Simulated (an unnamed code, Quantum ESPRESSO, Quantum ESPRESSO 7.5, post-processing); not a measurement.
**Ir(100), 5 layers, one monolayer of Co on bridge sites: vacuum level and surface dipole**

Wanted: work functions and the surface dipole of Ir(100), 5 layers, one monolayer of Co on bridge sites at several levels, with their cost.

Method: plane-wave DFT, PBE, GBRV ultrasoft pseudopotentials (geometry and cross-check by the unnamed code with PAW datasets; geometry under PBE), in Quantum ESPRESSO 7.5.

## (1) The starting structure

The cell holds 6 atoms: 5 Ir and 1 Co. Cell: a = 2.715 Å, b = 2.715 Å, c = 26.680 Å, α = 90.0°, β = 90.0°, γ = 90.0°. It derives from Ir. Vacuum lies along c.

This run has no spin polarisation, although Co can carry a moment. A spin-polarised state was not tried and may lie lower.

## (2) Geometry from the unnamed code

A relaxation in the unnamed code fixes the structure of this slab for the runs on it.

Contents of input.yaml:

```yaml
crystal:
  lattice:
    - [2.7152900398, 0.0, 0.0]
    - [0.0, 2.7152900398, 0.0]
    - [0.0, 0.0, 26.68]
  atoms:
    - { symbol: Ir, position: [0.0, 0.0, 0.3110944528] }
    - { symbol: Ir, position: [0.5, 0.5, 0.3830584708] }
    - { symbol: Ir, position: [0.0, 0.0, 0.4550224888] }
    - { symbol: Ir, position: [0.5, 0.5, 0.5269865067] }
    - { symbol: Ir, position: [0.0, 0.0, 0.5989505247] }
    - { symbol: Co, position: [0.5, 0.0, 0.6851223773] }
kpoints:
  mp_grid: { grid: [10, 10, 1] }
hamiltonian:
  xc: pbe
scf:
  occupations: { method: fermi_dirac, width: 0.1 }
  convergence: { dr2_threshold: 1.0e-08 }
efield:
  axis: 3
  dipole_correction: true
  ramp_position: 0.97
  ramp_width: 0.04
relax:
  f_tol: 0.01
  constraints: [{ sites: [0, 1, 2] }]
output:
  write_potential: true
  write_density: true
  volumetric_format: npy
```

Run with:

```
$ dft run input.yaml --threads 4 --pin off --max-ram 8192MiB --backend cpu --events-out ev --progress --plain --runs-dir out
```

The runs that follow: SCF with pw.x; potential by pp.x; planar and running averages; density by pp.x; projected density of states; self-consistent run, with startingpot = atomic; ground state: open boundaries by the effective screening medium; ground state, with startingpot = atomic; ground state: vdW-DF-cx, GBRV ultrasoft; SCF with pw.x: PBE, SPMS norm-conserving; ground state; self-consistent run: PW91, GBRV ultrasoft; SCF with pw.x: no dipole correction; electrostatic potential; all levels side by side; SCF with pw.x, with smearing = fd and degauss = 0.01; ground state, with ecutwfc = 8 and ecutrho = 56; the arithmetic. Settings of the main run: tefield on, dipfield on, cutoff 40 Ry, smearing, Marzari-Vanderbilt smearing, smearing width 0.02 Ry, edir 3, emaxpos 0.97, eopreg 0.04, eamp 0 Hartree a.u., SCF threshold 1.00e-7 Ry, gbrv-pbe-1.5 potentials, 10×10×1 k-mesh, mpi ranks 4, pools 4, omp threads 1.

Before running: what should come out for the work function of the covered face, PBE, GBRV; and work function of the bare face, PBE, GBRV?

At the first level (PBE, GBRV ultrasoft) the work function comes to 4.35 eV on the upper face and 5.54 eV on the lower. The Co layer ends 1.96 Å above the top metal plane and lowers the work function by 1.20 eV against the bare face. This is the step −180.95 p/A = -1.20 eV of the slab's dipole p = 0.04874 e Å, which the dipole correction builds in. The bare face is held at bulk positions, so it is no relaxed clean surface.

```
work function of the covered face, PBE, GBRV : 4.35 eV
work function of the bare face, PBE, GBRV    : 5.54 eV
covered face by ESM                          : 4.35 eV
dipole along the normal                      : 0.0487 e·Å
covered face by unnamed                      : 4.33 eV
```

ESM differs from the periodic treatment by +7 meV on the upper face and -4 meV on the lower. Over the levels tried, the uncorrected run apart, the upper face spans 4.32 eV (QE PBE SPMS norm-conserving, ESM bc1) to 4.51 eV (QE vdW-DF-cx GBRV ultrasoft, ESM bc1). Without a correction the vacuum potential slopes by 90 meV/Å, so no single vacuum level can be read. Quantum ESPRESSO and the unnamed code give 4.35 and 4.33 eV for the upper face, which agree. The unnamed code ran with Fermi-Dirac smearing of 0.1 eV against cold smearing of 0.02 Ry, which alone can move a level by some tens of meV. With 10×10 points and so few layers the values hold to some 0.05 to 0.1 eV. The slab is cut at a tabulated measured bulk lattice constant, given to two decimals. A full 1×1 monolayer may not be the stable structure at this coverage. Spin-orbit coupling is left out; depending on the atoms that carry the levels of interest, it can split and shift them by tenths of an eV to an eV or more. The runs have no spin polarisation, although Co can carry a moment.

Measured cost (CoIr5, 6 atoms), on shared hosts:

| program | run | level | k-mesh | cutoff | hardware | runs | wall time |
| --- | --- | --- | --- | --- | --- | --- | --- |
| unnamed code | relaxation of atoms | PBE | 10×10×1 | 420 eV | 4 threads of Arm Neoverse V1 | 1 | 50 s |

Each time is that of one step.

[Logs are printed without paths, hosts, clocks, repeated set-up lines and the standing remarks that a program may print on its own settings, such as how far it seeks lower states.]

[Hosts, paths, dates, database ids (printed as entryN), source tags and the programs' standing remarks are cut or masked in the printed files.]

[Maps of the electrostatic potential energy from the unnamed code leave out the sawtooth potential of an applied field or a dipole correction, so their vacuum need not be flat; planar profiles and work functions include it.]
